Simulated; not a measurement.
# TlBi (model cell, started as wurtzite): a soft mode frozen in, part 2 of 3

Wanted: the energy along a soft mode of TlBi (model cell, started as wurtzite) and the structure at the end.

DFT PBEsol, scalar-relativistic, plane waves, PAW.

So far. Step 4 (The mode frozen in, largest atomic shift 0.32 Å): The run ends at a pressure of -0.46 GPa, with forces up to 0.32 eV/Å. Step 5 (Energy along the mode, all amplitudes (two of the runs …): The lowest of the steps tried is at 0.32 Å, 4.03 meV/atom below the parent; the bottom of the well need not coincide with a step.

The structure was built from a prototype and need not be the compound's stable phase.

**6. Relaxation from the frozen mode**

Starting from the lowest point found, all atoms and the cell are let go, so that strain and other modes of the same symmetry can join in.

Input file input.yaml:

```yaml
crystal:
  lattice:
    - [-4.8438373941, 0.0, 0.0]
    - [0.0, 0.0, -7.9220757122]
    - [0.0, -8.3897724702, 0.0]
  atoms:
    - { symbol: Tl, position: [0.5, 0.0337024677, 0.1446201698] }
    - { symbol: Tl, position: [1.0, -0.0322217085, 0.6887131636] }
    - { symbol: Tl, position: [1.0, 0.4677782915, 0.3112868364] }
    - { symbol: Tl, position: [0.5, 0.5337024677, 0.8553798302] }
    - { symbol: Bi, position: [0.5, 0.6497278433, 0.18369469] }
    - { symbol: Bi, position: [1.0, 0.5987913975, 0.6496386433] }
    - { symbol: Bi, position: [1.0, 0.0987913975, 0.3503613567] }
    - { symbol: Bi, position: [0.5, 0.1497278433, 0.81630531] }
kpoints:
  mp_grid: { grid: [8, 6, 4] }
hamiltonian:
  xc: pbesol
scf:
  occupations: { method: methfessel_paxton, width: 0.2 }
output:
  forces: true
  stress: true
  eigenvalues: true
relax:
  adjacent_minimum: "off"
  f_tol: 0.002
  max_steps: 120
  cell: { stress_tol: 0.03 }
```

Run with:

```bash
$ dft run input.yaml --threads 4 --pin off --max-ram 7168MiB --backend cpu --events-out ev --progress --plain --runs-dir out
```

Numbers of over 12 decimals in the logs are rounded to 6 here.

The program printed:

```text
[...]
Crystal: 8 atoms, lattice volume = 321.943 Å³
Basis set: ecut = 420 eV, 6267 PW (Γ), exchange–correlation on 72×108×120 points (8 copies of the dense FFT grid, shifted against one another)
Bands: 68, of which v1, the nominal top of the filled ones, is band 56 counted from 1 (55 counted from 0)
Symmetry: 4 space group operations
[...]
k-points: 60 of 192 (time reversal used)
[...]
SCF iter   1: F=—  HF=-94148.687443 eV  |F-HF|=—  |Δ(HF+E_count)|=         —  Δρ=2.34e-3  dr2=2.90e-2  ethr=1.77e-3  ⟨swp⟩=6.3  Hψ=16386  notcnv=0
[...]
SCF iter   7: F=-94148.678306 eV  HF=-94148.678306 eV  |F-HF|=4.86e-9  |Δ(HF+E_count)|=   4.21e-8  S|Δr|=    0.00e0  Δρ=1.74e-6  dr2=9.34e-9  ethr=8.93e-11  ⟨swp⟩=10.6  Hψ=18471  notcnv=0
SCF 1 converged in 7 iterations: F = -94148.678306 eV  dr2 = 9.34e-9
[...]
relax step   1: F+E_penalty+E_count = -94148.67830599 eV  Δ(F+E_penalty+E_count) = +0.000e0 eV  max|allowed force component| = 3.013e-1 eV/Å  Δτ_max = 0.0000 Å  P = -0.458 GPa  Ω = 321.943 Å³  (7 SCF iters, dr2 threshold 1.00e-7 eV, accepted)
Crystal: 8 atoms, lattice volume = 312.994 Å³
Basis set: ecut = 420 eV, 6085 PW (Γ), exchange–correlation on 72×108×120 points (8 copies of the dense FFT grid, shifted against one another)
[...]
iter 1 solved again at ethr=3.66e-5 eV; its pass at ethr=3.10e-3 eV (dr2=4.10e-2 eV) is discarded
[...]
SCF iter   6: F=-94148.748377 eV  HF=-94148.748377 eV  |F-HF|=2.68e-7  |Δ(HF+E_count)|=   1.18e-6  S|Δr|=    0.00e0  Δρ=1.05e-5  dr2=5.46e-7  ethr=7.14e-10  ⟨swp⟩=8.0  Hψ=19689  notcnv=0
SCF 2 converged in 6 iterations: F = -94148.748377 eV  dr2 = 5.46e-7
[...]
relax step   2: F+E_penalty+E_count = -94148.74837714 eV  Δ(F+E_penalty+E_count) = -7.007e-2 eV  max|allowed force component| = 2.204e-1 eV/Å  Δτ_max = 0.1211 Å  P = +0.225 GPa  Ω = 312.994 Å³  energy of the carried Pulay correction = +1.527e-3 eV  (6 SCF iters, dr2 threshold 8.00e-7 eV, accepted)
Crystal: 8 atoms, lattice volume = 304.412 Å³
Basis set: ecut = 420 eV, 5939 PW (Γ), exchange–correlation on 72×108×120 points (8 copies of the dense FFT grid, shifted against one another)
[...]
SCF iter   7: F=-94148.855669 eV  HF=-94148.855669 eV  |F-HF|=4.98e-9  |Δ(HF+E_count)|=   1.78e-8  S|Δr|=    0.00e0  Δρ=4.65e-6  dr2=6.70e-8  ethr=7.14e-10  ⟨swp⟩=8.7  Hψ=18900  notcnv=0
SCF 3 converged in 7 iterations: F = -94148.855669 eV  dr2 = 6.70e-8
relax step   3: F+E_penalty+E_count = -94148.85566888 eV  Δ(F+E_penalty+E_count) = -1.073e-1 eV  max|allowed force component| = 1.325e-1 eV/Å  Δτ_max = 0.1953 Å  P = +0.120 GPa  Ω = 304.412 Å³  energy of the carried Pulay correction = +3.032e-3 eV  (7 SCF iters, dr2 threshold 8.00e-7 eV, accepted)
[... from here on, the SCF cycles and remarks between the steps are left out ...]
relax step   4: F+E_penalty+E_count = -94148.95451279 eV  Δ(F+E_penalty+E_count) = -9.884e-2 eV  max|allowed force component| = 1.390e-1 eV/Å  Δτ_max = 0.1953 Å  P = -0.195 GPa  Ω = 297.933 Å³  energy of the carried Pulay correction = +4.196e-3 eV  (7 SCF iters, dr2 threshold 8.00e-7 eV, accepted)
relax step   5: F+E_penalty+E_count = -94149.06037868 eV  Δ(F+E_penalty+E_count) = -1.059e-1 eV  max|allowed force component| = 1.693e-1 eV/Å  Δτ_max = 0.1951 Å  P = -0.319 GPa  Ω = 290.818 Å³  energy of the carried Pulay correction = +5.503e-3 eV  (7 SCF iters, dr2 threshold 8.00e-7 eV, accepted)
relax step   6: F+E_penalty+E_count = -94149.18444808 eV  Δ(F+E_penalty+E_count) = -1.241e-1 eV  max|allowed force component| = 3.147e-1 eV/Å  Δτ_max = 0.1952 Å  P = -0.343 GPa  Ω = 282.859 Å³  energy of the carried Pulay correction = +7.001e-3 eV  (7 SCF iters, dr2 threshold 8.00e-7 eV, accepted)
relax step   7: F+E_penalty+E_count = -94149.35293293 eV  Δ(F+E_penalty+E_count) = -1.685e-1 eV  max|allowed force component| = 4.291e-1 eV/Å  Δτ_max = 0.1952 Å  P = -0.167 GPa  Ω = 274.414 Å³  energy of the carried Pulay correction = +8.635e-3 eV  (6 SCF iters, dr2 threshold 8.00e-7 eV, accepted)
relax step   8: F+E_penalty+E_count = -94149.55113769 eV  Δ(F+E_penalty+E_count) = -1.982e-1 eV  max|allowed force component| = 4.593e-1 eV/Å  Δτ_max = 0.1950 Å  P = +0.218 GPa  Ω = 266.490 Å³  energy of the carried Pulay correction = +1.021e-2 eV  (7 SCF iters, dr2 threshold 8.00e-7 eV, accepted)
relax step   9: F+E_penalty+E_count = -94149.78549117 eV  Δ(F+E_penalty+E_count) = -2.344e-1 eV  max|allowed force component| = 5.939e-1 eV/Å  Δτ_max = 0.1952 Å  P = +0.507 GPa  Ω = 260.033 Å³  energy of the carried Pulay correction = +1.153e-2 eV  (7 SCF iters, dr2 threshold 8.00e-7 eV, accepted)
relax step  10: F+E_penalty+E_count = -94150.00433104 eV  Δ(F+E_penalty+E_count) = -2.188e-1 eV  max|allowed force component| = 6.244e-1 eV/Å  Δτ_max = 0.1947 Å  P = +0.624 GPa  Ω = 254.933 Å³  energy of the carried Pulay correction = +1.259e-2 eV  (7 SCF iters, dr2 threshold 8.00e-7 eV, accepted)
relax step  11: F+E_penalty+E_count = -94150.21908751 eV  Δ(F+E_penalty+E_count) = -2.148e-1 eV  max|allowed force component| = 4.551e-1 eV/Å  Δτ_max = 0.1946 Å  P = +0.044 GPa  Ω = 253.358 Å³  energy of the carried Pulay correction = +1.292e-2 eV  (6 SCF iters, dr2 threshold 8.00e-7 eV, accepted)
relax step  12: F+E_penalty+E_count = -94150.39081112 eV  Δ(F+E_penalty+E_count) = -1.717e-1 eV  max|allowed force component| = 3.197e-1 eV/Å  Δτ_max = 0.1947 Å  P = -0.131 GPa  Ω = 250.119 Å³  energy of the carried Pulay correction = +1.361e-2 eV  (6 SCF iters, dr2 threshold 8.00e-7 eV, accepted)
relax step  13: F+E_penalty+E_count = -94150.54236842 eV  Δ(F+E_penalty+E_count) = -1.516e-1 eV  max|allowed force component| = 2.462e-1 eV/Å  Δτ_max = 0.2000 Å  P = -0.025 GPa  Ω = 245.437 Å³  energy of the carried Pulay correction = +1.461e-2 eV  (6 SCF iters, dr2 threshold 8.00e-7 eV, accepted)
relax step  14: F+E_penalty+E_count = -94150.65571414 eV  Δ(F+E_penalty+E_count) = -1.133e-1 eV  max|allowed force component| = 1.327e-1 eV/Å  Δτ_max = 0.1948 Å  P = -0.168 GPa  Ω = 243.061 Å³  energy of the carried Pulay correction = +1.513e-2 eV  (6 SCF iters, dr2 threshold 8.00e-7 eV, accepted)
relax step  15: F+E_penalty+E_count = -94150.72079492 eV  Δ(F+E_penalty+E_count) = -6.508e-2 eV  max|allowed force component| = 9.432e-2 eV/Å  Δτ_max = 0.2000 Å  P = +0.263 GPa  Ω = 239.713 Å³  energy of the carried Pulay correction = +1.587e-2 eV  (6 SCF iters, dr2 threshold 8.00e-7 eV, accepted)
relax step  16: F+E_penalty+E_count = -94150.75380379 eV  Δ(F+E_penalty+E_count) = -3.301e-2 eV  max|allowed force component| = 8.713e-2 eV/Å  Δτ_max = 0.1931 Å  P = -0.300 GPa  Ω = 242.369 Å³  energy of the carried Pulay correction = +1.528e-2 eV  (6 SCF iters, dr2 threshold 8.00e-7 eV, accepted)
relax step  17: F+E_penalty+E_count = -94150.76038611 eV  Δ(F+E_penalty+E_count) = -6.582e-3 eV  max|allowed force component| = 1.838e-2 eV/Å  Δτ_max = 0.0317 Å  P = +0.076 GPa  Ω = 240.920 Å³  energy of the carried Pulay correction = +1.560e-2 eV  (5 SCF iters, dr2 threshold 4.75e-7 eV, accepted)
relax step  18: F+E_penalty+E_count = -94150.76065288 eV  Δ(F+E_penalty+E_count) = -2.668e-4 eV  max|allowed force component| = 3.017e-3 eV/Å  Δτ_max = 0.0109 Å  P = +0.012 GPa  Ω = 241.457 Å³  energy of the carried Pulay correction = +1.548e-2 eV  (5 SCF iters, dr2 threshold 2.54e-8 eV, accepted)
relax step  19: F+E_penalty+E_count = -94150.76062569 eV  Δ(F+E_penalty+E_count) = +2.719e-5 eV  max|allowed force component| = 2.149e-3 eV/Å  Δτ_max = 0.0045 Å  P = -0.016 GPa  Ω = 241.613 Å³  energy of the carried Pulay correction = +1.545e-2 eV  (7 SCF iters, dr2 threshold 5.69e-10 eV, accepted)
relax step  20: F+E_penalty+E_count = -94150.76065591 eV  Δ(F+E_penalty+E_count) = -3.022e-5 eV  max|allowed force component| = 1.728e-4 eV/Å  Δτ_max = 0.0020 Å  P = -0.000 GPa  Ω = 241.525 Å³  energy of the carried Pulay correction = +1.547e-2 eV  (6 SCF iters, dr2 threshold 2.89e-10 eV, accepted)
relax step  21: F+E_penalty+E_count = -94150.75230540 eV  Δ(F+E_penalty+E_count) = +8.351e-3 eV  max|allowed force component| = 1.908e-4 eV/Å  Δτ_max = 0.0000 Å  P = -0.028 GPa  Ω = 241.525 Å³  stress off target by 3.25e-2 GPa  SCF on the basis re-selected at this cell (its energy is not comparable with the rows above)  (6 SCF iters)
relax step  22: F+E_penalty+E_count = -94150.75236734 eV  Δ(F+E_penalty+E_count) = -6.194e-5 eV  max|allowed force component| = 3.058e-4 eV/Å  Δτ_max = 0.0010 Å  P = -0.001 GPa  Ω = 241.343 Å³  energy of the carried Pulay correction = +3.813e-5 eV  (5 SCF iters, dr2 threshold 2.64e-9 eV, accepted)
[...]
SCF iter   1: F=—  HF=-94150.752397 eV  |F-HF|=—  |Δ(HF+E_count)|=         —  Δρ=1.33e-6  dr2=1.71e-9  ethr=1.66e-7  ⟨swp⟩=3.2  Hψ=29166  notcnv=0
eigensolver tolerance schedule: the retry pair's looser diagonalisation over-reported the residual by 108819.62 of it (diagonalisation noise at an unbounded share of the residual, at the tolerance the schedule requests for it); recorded, not acted on — ethr = c·dr2/N_el stays at c = 1.0e-1
[...]
SCF iter   2: F=—  HF=-94150.752335 eV  |F-HF|=—  |Δ(HF+E_count)|=   6.17e-5  S|Δr|=    0.00e0  Δρ=7.25e-7  dr2=7.34e-10  ethr=1.53e-12  ⟨swp⟩=4.0  Hψ=12019  notcnv=0
[...]
SCF iter   5: F=-94150.752335 eV  HF=-94150.752335 eV  |F-HF|=2.91e-11  |Δ(HF+E_count)|=  1.46e-11  S|Δr|=    0.00e0  Δρ=3.95e-8  dr2=5.07e-12  ethr=1.00e-12  ⟨swp⟩=7.8  Hψ=19582  notcnv=0
SCF 23 converged in 5 iterations: F = -94150.752335 eV  dr2 = 5.07e-12
relax step  23: F+E_penalty+E_count = -94150.75233501 eV  Δ(F+E_penalty+E_count) = +3.233e-5 eV  max|allowed force component| = 3.079e-4 eV/Å  Δτ_max = 0.0000 Å  P = -0.001 GPa  Ω = 241.343 Å³  stress off target by 2.25e-3 GPa  SCF on the basis re-selected at this cell (its energy is not comparable with the rows above)  (5 SCF iters)
[...]
SCF converged after 5 iterations
[...]
Free energy (F): -94150.752335 eV
[...]
Internal energy: -94150.755262 eV  (E = F + TS)
E sigma→0 (E₀):  -94150.753067 eV
Entropy (-TS):   0.002927 eV (0.366 meV/atom)
Fermi energy:    10.753190 eV
[...]
--- Forces (eV/Å), atoms counted from 1 ---
  atom   1  Tl     0.00000000    -0.00006224     0.00006480
  atom   2  Tl     0.00000000     0.00000677    -0.00006743
  atom   3  Tl     0.00000000    -0.00000677    -0.00006743
  atom   4  Tl     0.00000000     0.00006224     0.00006480
  atom   5  Bi     0.00000000    -0.00007286     0.00003795
  atom   6  Bi     0.00000000    -0.00030786    -0.00003533
  atom   7  Bi     0.00000000     0.00030786    -0.00003533
  atom   8  Bi    -0.00000000     0.00007286     0.00003795
  max |Σ_I F_I| component: 2.51e-8 eV/Å
--- Stress (GPa, compression-positive) ---
        0.002250      -0.000000       0.000000
       -0.000000      -0.002003       0.000000
        0.000000       0.000000      -0.002188
  P = ⅓ Tr σ = -0.0006 GPa (-0.006 kbar)
--- Band table (eV; the first three rows and the last of 60) ---
  k-point 0: bands = [... 52 lower, 10.1179, 10.3454, 10.3535, 10.6484, 10.7290, 11.7770, 11.9541, 12.4639, ... 8 higher]
  k-point 1: bands = [... 52 lower, 9.8471, 9.9827, 10.3277, 10.6879, 10.7606, 11.8093, 12.0764, 12.3399, ... 8 higher]
  k-point 2: bands = [... 52 lower, 9.3705, 9.4817, 9.6799, 10.7692, 10.7938, 11.9659, 12.1785, 12.2483, ... 8 higher]
  k-point 59: bands = [... 52 lower, 9.8051, 9.8051, 10.0787, 10.0787, 10.4827, 10.4827, 11.1231, 11.1231, ... 8 higher]
--- Relaxed structure (21 steps of the walk, 21 accepted, 2 SCFs on fresh bases) ---
  F+E_penalty+E_count = -94150.75233501 eV   max|allowed force component| = 3.079e-4 eV/Å   (the final SCF, on the basis selected at the relaxed cell)
  cell:  # Å, volume = 241.3425 Å³
    - [-4.700391, 0, 0]
    - [0, 1.0641369882984453e-16, -7.056471]
    - [0, -7.276328, 1.1269606013988122e-16]
  atoms:
    - { symbol: Tl, position: [0.5, 0.187513, -5.505966564194651e-6] }
    - { symbol: Tl, position: [1.0, -0.062518, 0.759744] }
    - { symbol: Tl, position: [1.0, 0.437482, 0.240256] }
    - { symbol: Tl, position: [0.5, 0.687513, 1.000006] }
    - { symbol: Bi, position: [0.5, 0.687528, 0.499988] }
    - { symbol: Bi, position: [1.0, 0.437476, 0.725211] }
    - { symbol: Bi, position: [1.0, -0.062524, 0.274789] }
    - { symbol: Bi, position: [0.5, 0.187528, 0.500012] }
```

Run time: 11 min. Hardware: 4 threads of Arm Neoverse V2, shared host; peak memory 1.5 GiB; 42 min of CPU time.

Relaxation path (22 of 23):

```
step  energy less that of the first step (eV)  largest force component (eV/Å)  pressure (GPa)  volume (Å³)
   1                                   0.0000                          0.3013           -0.46       321.94
   2                                  -0.0701                          0.2204            0.23       312.99
   3                                  -0.1774                          0.1325            0.12       304.41
   4                                  -0.2762                          0.1390           -0.19       297.93
   5                                  -0.3821                          0.1693           -0.32       290.82
   6                                  -0.5061                          0.3147           -0.34       282.86
   7                                  -0.6746                          0.4291           -0.17       274.41
   8                                  -0.8728                          0.4593            0.22       266.49
   9                                  -1.1072                          0.5939            0.51       260.03
  10                                  -1.3260                          0.6244            0.62       254.93
  11                                  -1.5408                          0.4551            0.04       253.36
  13                                  -1.8641                          0.2462           -0.03       245.44
  14                                  -1.9774                          0.1327           -0.17       243.06
  15                                  -2.0425                          0.0943            0.26       239.71
  16                                  -2.0755                          0.0871           -0.30       242.37
  17                                  -2.0821                          0.0184            0.08       240.92
  18                                  -2.0823                          0.0030            0.01       241.46
  19                                  -2.0823                          0.0021           -0.02       241.61
  20                                  -2.0823                          0.0002            0.00       241.52
 21*                                  -2.0740                          0.0002           -0.03       241.52
  22                                  -2.0741                          0.0003            0.00       241.34
 23*                                  -2.0740                          0.0003            0.00       241.34
```

Relaxation steps marked * repeat the geometry before them on a plane-wave basis chosen anew for their cell, so energy and pressure can jump there. Other such steps can lie between the rows shown.

Forces are held to the 4 operations that the run works with; a distortion that breaks them can't arise in this run.

```
     cell as run  before  after   change
           a (Å)   4.844  4.700   -3.0 %
           b (Å)   7.922  7.056  -10.9 %
           c (Å)   8.390  7.276  -13.3 %
volume (Å³/atom)   40.24  30.17  -25.0 %
```

The atoms that moved most (Å, as changes of fractional coordinates times the final cell):

```
atom     dx      dy      dz  length
 Bi8  0.000   2.301  -0.267   2.317
 Bi5  0.000  -2.301  -0.267   2.317
 Tl1  0.000   1.052  -1.085   1.512
 Tl4  0.000  -1.052  -1.085   1.512
 Bi6  0.000  -0.550   1.138   1.264
 Bi7  0.000   0.550   1.138   1.264
 Tl2  0.000  -0.517   0.214   0.559
 Tl3  0.000   0.517   0.214   0.559
```

The relaxed structure:

```cif
data_structure
_symmetry_space_group_name_H-M 'P 1'
_symmetry_Int_Tables_number 1
_cell_length_a 4.7004
_cell_length_b 7.0565
_cell_length_c 7.2763
_cell_angle_alpha 90.000
_cell_angle_beta 90.000
_cell_angle_gamma 90.000
_cell_volume 241.34
loop_
_atom_site_label
_atom_site_type_symbol
_atom_site_fract_x
_atom_site_fract_y
_atom_site_fract_z
_atom_site_occupancy
Tl1 Tl 0.50000 0.18751 0.99999 1
Tl2 Tl 0.00000 0.93748 0.75974 1
Tl3 Tl 0.00000 0.43748 0.24026 1
Tl4 Tl 0.50000 0.68751 0.00001 1
Bi5 Bi 0.50000 0.68753 0.49999 1
Bi6 Bi 0.00000 0.43748 0.72521 1
Bi7 Bi 0.00000 0.93748 0.27479 1
Bi8 Bi 0.50000 0.18753 0.50001 1
```

This step gave:

```yaml
pressure: -6.47e-4 GPa
volume_per_atom: 30.17 Å³
```

The distorted start has space group Pmc2_1; the relaxation ends in Pmma.

**7. The new phase in its own primitive cell**

The relaxed structure is symmetrised, reduced to its primitive cell and relaxed tightly, as its phonons need.

Input file input.yaml:

```yaml
crystal:
  lattice:
    - [7.0564711315, 0.0, 0.0]
    - [0.0, 4.7003909296, 0.0]
    - [0.0, 0.0, 7.276328139]
  atoms:
    - { symbol: Tl, position: [0.0, 0.5, 0.0] }
    - { symbol: Tl, position: [0.75, 0.0, 0.2402563722] }
    - { symbol: Tl, position: [0.25, 0.0, 0.7597436278] }
    - { symbol: Tl, position: [0.5, 0.5, 0.0] }
    - { symbol: Bi, position: [0.5, 0.5, 0.5] }
    - { symbol: Bi, position: [0.25, 0.0, 0.2747893208] }
    - { symbol: Bi, position: [0.75, 0.0, 0.7252106792] }
    - { symbol: Bi, position: [0.0, 0.5, 0.5] }
kpoints:
  mp_grid: { grid: [6, 8, 6] }
hamiltonian:
  xc: pbesol
scf:
  occupations: { method: methfessel_paxton, width: 0.2 }
output:
  forces: true
  stress: true
  eigenvalues: true
relax:
  adjacent_minimum: "off"
  f_tol: 0.001
  max_steps: 60
  cell: { stress_tol: 0.01 }
```

The program printed:

```text
[...]
Crystal: 8 atoms, lattice volume = 241.343 Å³
Basis set: ecut = 420 eV, 4709 PW (Γ), exchange–correlation on 96×64×100 points (8 copies of the dense FFT grid, shifted against one another)
Bands: 68, of which v1, the nominal top of the filled ones, is band 56 counted from 1 (55 counted from 0)
Symmetry: 8 space group operations
[...]
k-points: 80 of 288
[...]
- [0.0, 4.670387, 0.0]
    - [0.0, 0.0, 7.259857]
  atoms:
    - { symbol: Tl, position: [0, 0.500000, 0] }
    - { symbol: Tl, position: [0.750000, 0.0, 0.240669] }
    - { symbol: Tl, position: [0.250000, 0.0, 0.759331] }
    - { symbol: Tl, position: [0.500000, 0.500000, 0] }
    - { symbol: Bi, position: [0.500000, 0.500000, 0.5] }
    - { symbol: Bi, position: [0.250000, 0.0, 0.274659] }
    - { symbol: Bi, position: [0.750000, 0.0, 0.725341] }
    - { symbol: Bi, position: [0, 0.500000, 0.5] }
[key lines of the parts left out:]
SCF converged after 5 iterations
Free energy (F): -94150.759673 eV
Fermi energy:    10.762915 eV
P = ⅓ Tr σ = -0.0050 GPa (-0.050 kbar)
```

Wall time 91 s (4 threads); peak memory 1.3 GiB; 6 min of CPU time.

Step by step:

```
step  energy less that of the first step (eV)  largest force component (eV/Å)  pressure (GPa)  volume (Å³)
   1                                   0.0000                          0.0048            0.00       241.34
   2                                  -0.0021                          0.0016            0.01       241.32
   3                                  -0.0027                          0.0082           -0.01       241.36
   4                                  -0.0027                          0.0111            0.04       241.22
   5                                  -0.0028                          0.0006            0.00       241.38
  6*                                  -0.0028                          0.0006           -0.01       241.38
```

Relaxation steps marked * repeat the geometry before them on a plane-wave basis chosen anew for their cell, so energy and pressure can jump there. Relaxation step 4 was tried and not accepted.

The run keeps the 8 symmetry operations that it works with, so distortions that break them were not tested.

```
conventional cell, symmetrised  before  after  change
                         a (Å)   7.056  7.119  +0.9 %
                         b (Å)   4.700  4.670  -0.6 %
                         c (Å)   7.276  7.260  -0.2 %
              volume (Å³/atom)   30.17  30.17  +0.0 %
```

This step gave:

- pressure: -0.005048 GPa

The largest force component left is 0.57 meV/Å and the pressure is -0.005 GPa, within the tolerances set. The cell now holds 30.17 Å³/atom.

[end of part 2 of 3]

[Logs are printed without paths, hosts, clocks, repeated set-up lines and the standing remarks that a program may print on its own settings, such as how far it seeks lower states.]

[Hosts, paths, dates, database ids (printed as entryN), source tags and the programs' standing remarks are cut or masked in the printed files.]
